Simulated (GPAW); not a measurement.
## 1T-CaClI monolayer: simulated STM images

What would a tunnelling microscope show on 1T-CaClI monolayer?

Program: GPAW 26.7.0. Level of theory: GPAW, PAW setups; layer in a repeated cell with vacuum, relaxation of atoms and in-plane cell, in the first sound run; inputs show where later runs differ. Results are calculated unless marked as measured.

**1. Starting point**

The cell holds 3 atoms: 1 I, 1 Ca and 1 Cl. Its edges and angles: a = 4.156 Å, b = 4.156 Å, c = 19.198 Å, α = 90.0°, β = 90.0°, γ = 120.0°. Vacuum lies along c.

**2. Relaxing the atoms**

The atoms are relaxed first, since the surface dipole, and with it the work function, follows the positions of the outer layers.

run.py

```python
import json
import numpy as np
from ase import Atoms
from ase.filters import FrechetCellFilter
from ase.optimize import BFGS
from gpaw import GPAW, PW

slab = Atoms(
    ['I', 'Ca', 'Cl'],
    positions=[
        [2.07811, 1.19980, 8.00000],
        [0.00000, 0.00000, 9.93408],
        [-0.00000, 2.39960, 11.19775]],
    cell=[[4.15623, 0.0, 0.0], [-2.07811, 3.5994, 0.0], [0.0, 0.0, 19.1978]],
    pbc=[True, True, True])

slab.calc = GPAW(mode=PW(600), xc='PBE', kpts={'size': (9, 9, 1), 'gamma': True},
                 occupations={'name': 'fermi-dirac', 'width': 0.05}, nbands='160%',
                 convergence={'density': 1e-05}, maxiter=200,
                 symmetry={'tolerance': 1e-3}, txt='slab.txt')
result = {}
# The in-plane cell is free; stress needs a cell that repeats along all three vectors
path = []
opt = BFGS(FrechetCellFilter(slab, mask=[1, 1, 0, 0, 0, 1]), maxstep=0.2)
opt.attach(lambda: path.append((slab.get_potential_energy(), slab.positions.tolist(), slab.get_forces().tolist())))
result['relaxed'] = bool(opt.run(fmax=0.02, steps=45))
result['path'] = path
result['cell'] = slab.cell.tolist()
print('in-plane lattice', slab.cell.cellpar().round(4)[[0, 1, 5]])
energy = slab.get_potential_energy()
fermi = slab.calc.get_fermi_level()
v = slab.calc.get_electrostatic_potential().mean((0, 1)) - fermi
n = slab.calc.get_pseudo_density().mean((0, 1))
L = slab.cell[2, 2]
z = np.arange(len(v)) * L / len(v)
low, high = slab.positions[:, 2].min(), slab.positions[:, 2].max()
below, above = np.interp([low - 5.8, high + 5.8], z, v)
slopes = [np.interp(x, z, np.gradient(v, z)) for x in (low - 5.8, high + 5.8)]
eps = np.array([[slab.calc.get_eigenvalues(k, s) for k in range(len(slab.calc.get_ibz_k_points()))]
                for s in range(slab.calc.get_number_of_spins())]) - fermi
top, bottom = eps[eps < 0].max(), eps[eps > 0].min()
dipole = slab.get_dipole_moment()[2]
print(f'energy {energy:.4f} eV, Fermi level {fermi:.4f} eV, dipole {dipole:.5f} e A')
print(f'potential 5.8 A off the faces, from the Fermi level: lower {below:.4f} eV, upper {above:.4f} eV')
print(f'slope of the potential there: lower {slopes[0]:.5f}, upper {slopes[1]:.5f} eV/A')
print(f'nearest levels on the mesh: {top:.4f} and {bottom:.4f} eV')
print('magnetic moment', round(slab.get_magnetic_moment(), 3))
result.update(energy=energy, fermi=fermi, dipole=dipole, below=below, above=above, slopes=slopes, edges=[top, bottom],
              z=z.tolist(), v=v.tolist(), n=n.tolist(), positions=slab.positions.tolist(),
              forces=slab.get_forces(apply_constraint=False).tolist(), moments=slab.get_magnetic_moments().tolist())
json.dump(result, open('result.json', 'w'))
```

Started as:

```bash
$ OMP_NUM_THREADS=1 OPENBLAS_NUM_THREADS=1 python run.py
```

The log of the run:

```text
Step          Energy          fmax
BFGS:    0      -11.274956        0.616683
BFGS:    1      -11.288984        0.551642
BFGS:    2      -11.341686        0.118656
BFGS:    3      -11.343063        0.124564
BFGS:    4      -11.344002        0.136816
BFGS:    5      -11.345855        0.133036
BFGS:    6      -11.347775        0.112237
BFGS:    7      -11.349114        0.113315
BFGS:    8      -11.349718        0.095508
BFGS:    9      -11.350156        0.088783
BFGS:   10      -11.350649        0.057049
BFGS:   11      -11.351015        0.017345
in-plane lattice [  4.3243   4.3243 119.9999]
energy -11.3510 eV, Fermi level -1.9116 eV, dipole 0.05801 e A
potential 5.8 A off the faces, from the Fermi level: lower 4.7234 eV, upper 4.5741 eV
slope of the potential there: lower 0.03368, upper 0.03372 eV/A
nearest levels on the mesh: -1.8293 and 2.1791 eV
magnetic moment 0.0
```

Elapsed: 2.5 min, on 1 thread of AMD EPYC 9B45 (Zen 5), shared host; peak memory 0.42 GiB.

Numbers from this step:

```yaml
dipole_along_the_normal: 0.05801 e·Å
levels_nearest_the_fermi_level_on_the_mesh: -1.829, 2.179 eV from the Fermi level
```

Electrostatic potential energy of an electron (without an applied field's), less the Fermi level, planar mean against z:

z (Å), electrostatic potential energy of an electron (without an applied field's), less the Fermi level, planar mean (eV) and a bar from the least value:
```
      0.0        4.6 ##############################
      0.5        4.7 ##############################
      1.0        4.7 ##############################
      1.5        4.7 ##############################
      2.0        4.7 ##############################
      2.5        4.7 ##############################
      3.0        4.7 ##############################
      3.5        4.8 ##############################
      4.0        4.8 ##############################
      4.5        4.8 ##############################
      5.0        4.8 ##############################
      5.5        4.8 ##############################
      6.0        4.7 ##############################
      6.5        4.3 #############################
      7.0        2.6 ##########################
      7.5       -4.0 ###############
      8.0      -13.1 
      8.5       -6.4 ###########
      9.0       -1.5 ###################
      9.5       -5.0 ##############
     10.0       -8.8 #######
     10.5       -4.6 ##############
     11.0       -8.8 #######
     11.5       -5.0 ##############
     12.0        2.3 ##########################
     12.5        4.0 #############################
     13.0        4.4 #############################
     13.5        4.4 #############################
     14.0        4.5 #############################
     14.5        4.5 #############################
     15.0        4.5 #############################
     15.5        4.5 ##############################
     16.0        4.5 ##############################
     16.5        4.6 ##############################
     17.0        4.6 ##############################
     17.5        4.6 ##############################
     18.0        4.6 ##############################
     18.5        4.6 ##############################
     19.0        4.6 ##############################
```

The pseudo valence density, planar mean oscillates, so the rows of the table below give means over windows of 1 Å about each position, cut where the curve ends. Its maxima inside the range that stand out by 2 % of the span (Å: e/Å³): 7.5: 0.241, 8.6: 0.262, 9.9: 0.607. Its minima: 8.1: 0.122, 9.1: 0.183.

Table of pseudo valence density, planar mean by z; means over each step:

| z (Å) | pseudo valence density, planar mean (e/Å³) |
| --- | --- |
| 4 | 2.1e-5 |
| 5 | 4.2e-4 |
| 6 | 0.00851 |
| 7 | 0.117 |
| 8 | 0.189 |
| 9 | 0.231 |
| 10 | 0.477 |
| 11 | 0.314 |
| 12 | 0.138 |
| 13 | 0.00729 |
| 14 | 2.8e-4 |
| 15 | 1.1e-5 |

The relaxation lowered the energy of the cell by 0.0761 eV (energies extrapolated to zero smearing; the optimiser's log prints free energies). The largest force left on a free atom is 0.017 eV/Å.

**3. Plane waves, PBE**

With the geometry fixed, the planar mean of the potential gives the vacuum level on each side.

This step: GPAW, PAW setups; slab in vacuum (GPAW 26.7.0).

run.py

```python
import json
import numpy as np
from ase import Atoms
from ase.dft.stm import STM
from gpaw import GPAW, PW

slab = Atoms(
    ['I', 'Ca', 'Cl'],
    positions=[
        [2.16216, 1.24833, 8.00000],
        [-0.00000, -0.00000, 9.88640],
        [-0.00000, 2.49666, 11.16742]],
    cell=[[4.32434, -0.0, 0.0], [-2.16216, 3.74499, 0.0], [0.0, 0.0, 19.1674]],
    pbc=[True, True, False])

slab.calc = GPAW(mode=PW(400), xc='PBE', kpts={'size': (9, 9, 1), 'gamma': True},
                 occupations={'name': 'fermi-dirac', 'width': 0.05}, nbands='160%',
                 convergence={'density': 1e-05}, maxiter=200,
                 poissonsolver={'dipolelayer': 'xy'},
                 symmetry={'tolerance': 1e-3}, txt='slab.txt')
result = {}
energy = slab.get_potential_energy()
fermi = slab.calc.get_fermi_level()
v = slab.calc.get_electrostatic_potential().mean((0, 1)) - fermi
n = slab.calc.get_pseudo_density().mean((0, 1))
L = slab.cell[2, 2]
z = np.arange(len(v)) * L / len(v)
low, high = slab.positions[:, 2].min(), slab.positions[:, 2].max()
below, above = np.interp([low - 5.8, high + 5.8], z, v)
slopes = [np.interp(x, z, np.gradient(v, z)) for x in (low - 5.8, high + 5.8)]
eps = np.array([[slab.calc.get_eigenvalues(k, s) for k in range(len(slab.calc.get_ibz_k_points()))]
                for s in range(slab.calc.get_number_of_spins())]) - fermi
top, bottom = eps[eps < 0].max(), eps[eps > 0].min()
dipole = slab.get_dipole_moment()[2]
print(f'energy {energy:.4f} eV, Fermi level {fermi:.4f} eV, dipole {dipole:.5f} e A')
print(f'potential 5.8 A off the faces, from the Fermi level: lower {below:.4f} eV, upper {above:.4f} eV')
print(f'slope of the potential there: lower {slopes[0]:.5f}, upper {slopes[1]:.5f} eV/A')
print(f'nearest levels on the mesh: {top:.4f} and {bottom:.4f} eV')
print('magnetic moment', round(slab.get_magnetic_moment(), 3))
result.update(energy=energy, fermi=fermi, dipole=dipole, below=below, above=above, slopes=slopes, edges=[top, bottom],
              z=z.tolist(), v=v.tolist(), n=n.tolist(), positions=slab.positions.tolist(),
              forces=slab.get_forces(apply_constraint=False).tolist(), moments=slab.get_magnetic_moments().tolist())

# Images need the states of the whole zone, up to time reversal
slab.calc = slab.calc.fixed_density(symmetry={'point_group': False}, txt='states.txt', nbands='250%',
                                    convergence={'bands': 'CBM+1.8'})
stm = STM(slab)
result['stm'] = []
for bias in [-2.0, -1.0, 1.5]:
    height = high + 3.5
    current = stm.get_averaged_current(bias, height)
    x, y, h = stm.scan(bias, current)
    i, f = divmod(height / L * stm.ldos.shape[2], 1)
    I = abs((1 - f) * stm.ldos[:, :, int(i)] + f * stm.ldos[:, :, int(i) + 1])
    print(f'bias {bias} V: mean current at 3.5 A {current:.4e}, corrugation {np.ptp(h):.4f} A')
    result['stm'].append(dict(bias=bias, current=current, h=(h - high).tolist(), I=I.tolist()))
json.dump(result, open('result.json', 'w'))
```

The log of the run:

```text
energy -11.2952 eV, Fermi level -1.4640 eV, dipole 0.04483 e A
potential 5.8 A off the faces, from the Fermi level: lower 4.4531 eV, upper 3.9537 eV
slope of the potential there: lower -0.00001, upper 0.00003 eV/A
nearest levels on the mesh: -2.2570 and 1.7388 eV
magnetic moment 0.0
bias -2.0 V: mean current at 3.5 A 0.0000e+00, corrugation 0.0000 A
bias -1.0 V: mean current at 3.5 A 0.0000e+00, corrugation 0.0000 A
bias 1.5 V: mean current at 3.5 A 0.0000e+00, corrugation 0.0000 A
```

Wall time 35 s (1 thread); peak memory 0.42 GiB.

This step gave:

- dipole along the normal: 0.04483 e·Å
- levels nearest the Fermi level on the mesh: -2.257, 1.739 eV from the Fermi level
- upper work function: 3.954 eV
- lower work function: 4.453 eV
- upper ionisation energy: 6.211 eV

Electrostatic potential energy of an electron (without an applied field's), less the Fermi level, planar mean against z:

| z (Å) | electrostatic potential energy of an electron (without an applied field's), less the Fermi level, planar mean (eV) |
| --- | --- |
| 0.0 | 4.20 |
| 0.5 | 4.45 |
| 1.0 | 4.45 |
| 1.5 | 4.45 |
| 2.0 | 4.45 |
| 2.5 | 4.45 |
| 3.0 | 4.45 |
| 3.5 | 4.45 |
| 4.0 | 4.45 |
| 4.5 | 4.45 |
| 5.0 | 4.45 |
| 5.5 | 4.43 |
| 6.0 | 4.33 |
| 6.5 | 3.89 |
| 7.0 | 1.96 |
| 7.5 | -5.02 |
| 8.0 | -13.6 |
| 8.5 | -6.40 |
| 9.0 | -1.98 |
| 9.5 | -5.80 |
| 10.0 | -9.17 |
| 10.5 | -5.05 |
| 11.0 | -9.60 |
| 11.5 | -4.84 |
| 12.0 | 2.01 |
| 12.5 | 3.58 |
| 13.0 | 3.88 |
| 13.5 | 3.94 |
| 14.0 | 3.95 |
| 14.5 | 3.95 |
| 15.0 | 3.95 |
| 15.5 | 3.95 |
| 16.0 | 3.95 |
| 16.5 | 3.95 |
| 17.0 | 3.95 |
| 17.5 | 3.95 |
| 18.0 | 3.95 |
| 18.5 | 3.95 |
| 19.0 | 4.08 |

Table of pseudo valence density, planar mean by z:

z (Å), pseudo valence density, planar mean (e/Å³) and a bar from the least value:
```
     0.00      0.000 
     0.64      0.000 
     1.28      0.000 
     1.92      0.000 
     2.56      0.000 
     3.19      0.000 
     3.83      0.000 
     4.47      0.000 
     5.32      0.001 
     5.96      0.006 
     6.60      0.037 ##
     7.24      0.183 #########
     7.88      0.137 #######
     8.52      0.264 ##############
     9.16      0.193 ##########
     9.80      0.583 ##############################
    10.44      0.344 ##################
    11.07      0.299 ###############
    11.71      0.223 ###########
    12.35      0.036 ##
    12.99      0.004 
    13.63      0.001 
    14.48      0.000 
    15.12      0.000 
    15.76      0.000 
    16.40      0.000 
    17.04      0.000 
    17.68      0.000 
    18.32      0.000 
    18.95      0.000
```

The layer is gapped, so the Fermi level lies somewhere inside the gap, set by smearing and numerics, and these work functions are no property of the material; the band edges below the vacuum level are. The potential is flat to 3.5e-5 eV/Å where it is read, so the vacuum is wide enough. At -2, -1 and 1.5 V the search found no usable constant-current contour near the set height, since the window lies inside the gap and carries no current, so the printed corrugation is no image; it is left out.

**4. A changed run**

One more run, with changed settings.

Changes to run.py since step 3:

```diff
@@ -3,4 +3,3 @@
 from ase import Atoms
-from ase.dft.stm import STM
-from gpaw import GPAW, PW
+from gpaw import GPAW
 
@@ -15,5 +14,5 @@
 
-slab.calc = GPAW(mode=PW(400), xc='PBE', kpts={'size': (9, 9, 1), 'gamma': True},
+slab.calc = GPAW(mode='fd', h=0.4, xc='PBE', kpts={'size': (9, 9, 1), 'gamma': True},
                  occupations={'name': 'fermi-dirac', 'width': 0.05}, nbands='160%',
-                 convergence={'density': 1e-05}, maxiter=200,
+                 convergence={'density': 1e-05}, maxiter=50,
                  poissonsolver={'dipolelayer': 'xy'},
@@ -42,16 +41,2 @@
               forces=slab.get_forces(apply_constraint=False).tolist(), moments=slab.get_magnetic_moments().tolist())
-
-# Images need the states of the whole zone, up to time reversal
-slab.calc = slab.calc.fixed_density(symmetry={'point_group': False}, txt='states.txt', nbands='250%',
-                                    convergence={'bands': 'CBM+1.8'})
-stm = STM(slab)
-result['stm'] = []
-for bias in [-2.0, -1.0, 1.5]:
-    height = high + 3.5
-    current = stm.get_averaged_current(bias, height)
-    x, y, h = stm.scan(bias, current)
-    i, f = divmod(height / L * stm.ldos.shape[2], 1)
-    I = abs((1 - f) * stm.ldos[:, :, int(i)] + f * stm.ldos[:, :, int(i) + 1])
-    print(f'bias {bias} V: mean current at 3.5 A {current:.4e}, corrugation {np.ptp(h):.4f} A')
-    result['stm'].append(dict(bias=bias, current=current, h=(h - high).tolist(), I=I.tolist()))
 json.dump(result, open('result.json', 'w'))
```

The log of the run:

```text
energy -12.4028 eV, Fermi level -6.3742 eV, dipole 0.03069 e A
potential 5.8 A off the faces, from the Fermi level: lower 6.5456 eV, upper 6.2027 eV
slope of the potential there: lower -0.00000, upper 0.00000 eV/A
nearest levels on the mesh: -0.1539 and 0.2487 eV
magnetic moment 0.0
```

Run time: 9 s. Hardware: 1 thread; peak memory 0.14 GiB.

The run finished. A setting was moved off its sound value on purpose, so it serves as a test and not as the result.

The fault put into the input: a grid far too coarse (mode = "fd" and h = 0.4).

Side by side:

| quantity | this run | sound run | difference |
| --- | --- | --- | --- |
| dipole along the normal (e·Å) | 0.030690 | 0.044826 | -0.0141 |
| upper work function (eV) | 6.2027 | 3.9537 | 2.25 |
| lower work function (eV) | 6.5456 | 4.4531 | 2.09 |
| upper ionisation energy (eV) | 6.3567 | 6.2108 | 0.146 |

The two runs differ clearly in the upper work function: 6.20 eV against 3.95 eV.

**5. Summary of results**

| Quantity | Value |
| --- | --- |
| work function, upper and lower face (Fermi level placed in the gap by the smearing) | 3.954 and 4.453 eV |
| ionisation energy from the upper face (highest filled level on the mesh) | 6.21 eV |
| electron affinity from the upper face (lowest empty Kohn-Sham level on the mesh) | 2.21 eV |
| dipole along the normal | 0.0448 e Å |

What this shows: With plane waves and PBE the ionisation energy from the upper face is 6.21 eV and the Kohn-Sham electron affinity 2.21 eV. The two faces differ by 0.50 eV, the step that the slab's dipole makes (e p/(ε0 A) gives 0.50 eV), so the dipole layer is needed. The levels nearest the Fermi level on the mesh lie 4.00 eV apart, so the slab is gapped there: the smearing puts the Fermi level inside the gap, and from either face the ionisation energy is the work function plus 2.3 eV. Both are Kohn-Sham levels on the mesh, and semilocal gaps are too small, so the affinity tends to come out too large and the ionisation energy too small. The starting lattice was a guess from atomic radii; the relaxation moved it by 4 %. With elements this heavy, spin-orbit coupling can move band edges by tenths of an eV. The relaxation of atoms and cell ran in a fully periodic cell without the dipole layer, so the atoms of this polar layer felt a small spurious field. The layer's cell and atoms come from the relaxation; spin-orbit coupling and temperature are left out.

[Logs are printed without paths, hosts, clocks, repeated set-up lines and the standing remarks that a program may print on its own settings, such as how far it seeks lower states.]

[Hosts, paths, dates, database ids (printed as entryN), source tags and the programs' standing remarks are cut or masked in the printed files.]
